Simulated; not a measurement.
Computed results, one entry a study.

```json
{"subject": "Lattice dynamics of CsTe4Cl (built on the sites of a database entry of KClO4)", "lattice_ang": [[0.0, 5.4969, 5.4969], [5.4969, -0.0, 5.4969], [5.4969, 5.4969, -0.0]], "atoms": [["Cs", 0.5, 0.5, 0.5], ["Cl", 1.0, 1.0, 1.0], ["Te", 0.1491, 0.1491, 0.1491], ["Te", 0.5526, 0.1491, 0.1491], ["Te", 0.1491, 0.1491, 0.5526], ["Te", 0.1491, 0.5526, 0.1491]], "method": "DFT PBE, scalar-relativistic, plane waves, norm-conserving pseudopotentials", "program": "unnamed code", "settings_of_one_run": "cutoff 1120 eV, 6×6×6 k-mesh, Methfessel-Paxton occupations, smearing width 0.2 eV, PAW set nc", "cost": "4 runs, 32 min in all on 4 threads of Arm Neoverse V2, shared host (the runs of this entry)", "notes": "The structure was built from a prototype and need not be the compound’s stable phase. With no gap, or one that is small against the smearing, the frequencies hang on the k mesh and the smearing, most of all near Kohn anomalies. A semilocal functional can close a gap that the real compound would have, so the metallic treatment may be an artefact of the level. Spin-orbit coupling is left out, which can matter for the heavy elements here. The starting cell was built on a prototype and not taken from a measurement, so the phase need not exist. These are harmonic frequencies at zero temperature: anharmonic shifts, linewidths and thermal expansion are left out.", "results": {"space_group_after_relaxation_within_0p01_a": "F-43m", "volume_per_atom": "55.4 Å³", "electronic_character": "no gap on this mesh", "highest_optical_mode_at_the_zone_centre_no_lo_to_term": "166 cm⁻¹", "lowest_optical_zone_centre_mode": "-76.8 cm⁻¹", "imaginary_modes_at_gamma_the_only_wavevector_solved": "yes"}}
```

[Logs are printed without paths, hosts, clocks, repeated set-up lines and the standing remarks that a program may print on its own settings, such as how far it seeks lower states.]

[Hosts, paths, dates, database ids (printed as entryN), source tags and the programs' standing remarks are cut or masked in the printed files.]
